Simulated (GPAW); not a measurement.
# Calculated records

```xyz
16
Lattice="0.000 5.704 5.704 5.704 0.000 5.704 5.704 5.704 0.000" Properties=species:S:1:pos:R:3 pbc="T T T" subject="Core-hole calculation of the As K edge in zinc-blende (GaAs)₁₋ₓ(InAs)ₓ at x = 0.125" method="X-ray absorption from dipole matrix elements to empty bands, plane-wave PAW LDA (and 2 further levels or steps)" program="GPAW 26.7.0" settings_of_one_run="absorber element As, edge K, core hole XCH, cutoff 400 eV, 3×3×3 k-mesh, smearing width 0.1 eV, charge keyword -1 e, hole distance 8.066 Å, k mesh spectrum 4×4×4, empty bands 190, core width tabulated 2.14 eV" cost="6 runs, 15 min in all on 4 MPI ranks of Arm Neoverse V2, shared host (the runs of this entry)" absorber_and_edge="As K, atom 2 of the ground-state input (counted from 1)" surroundings="3 Ga at 2.44 Å and 1 In at 2.56 Å (distorted tetrahedral)" highest_intensity_below_24_ev="3.6 eV above the zero, height 1.50"
Ga    5.691    5.693    0.008
As    1.358    1.469    1.384
Ga    2.835    2.838    0.008
As    4.268    4.264    1.431
In    2.861    0.010    2.856
As    4.337    1.487    4.337
Ga    5.713    2.857    2.856
As    7.086    4.232    4.332
Ga    5.708    2.867    8.562
As    1.431    4.285    4.286
Ga    2.860    5.708    2.854
As    4.278    7.140    4.280
Ga    8.551    8.551    5.714
As    4.327    4.229    7.077
Ga    5.698    5.703    5.698
As    7.125    7.122    7.134
```

[Logs are printed without paths, hosts, clocks, repeated set-up lines and the standing remarks that a program may print on its own settings, such as how far it seeks lower states.]

[Hosts, paths, dates, database ids (printed as entryN), source tags and the programs' standing remarks are cut or masked in the printed files.]

[Lists of maxima count a maximum above −3 eV only where it reaches 4 % of the highest in the window and stands out from its surroundings by 2 % of it (1.5 % where it reaches 55 %); shoulders and weaker maxima are passed over, and of the rest the first, up to two pre-edge ones and the few strongest are named.]
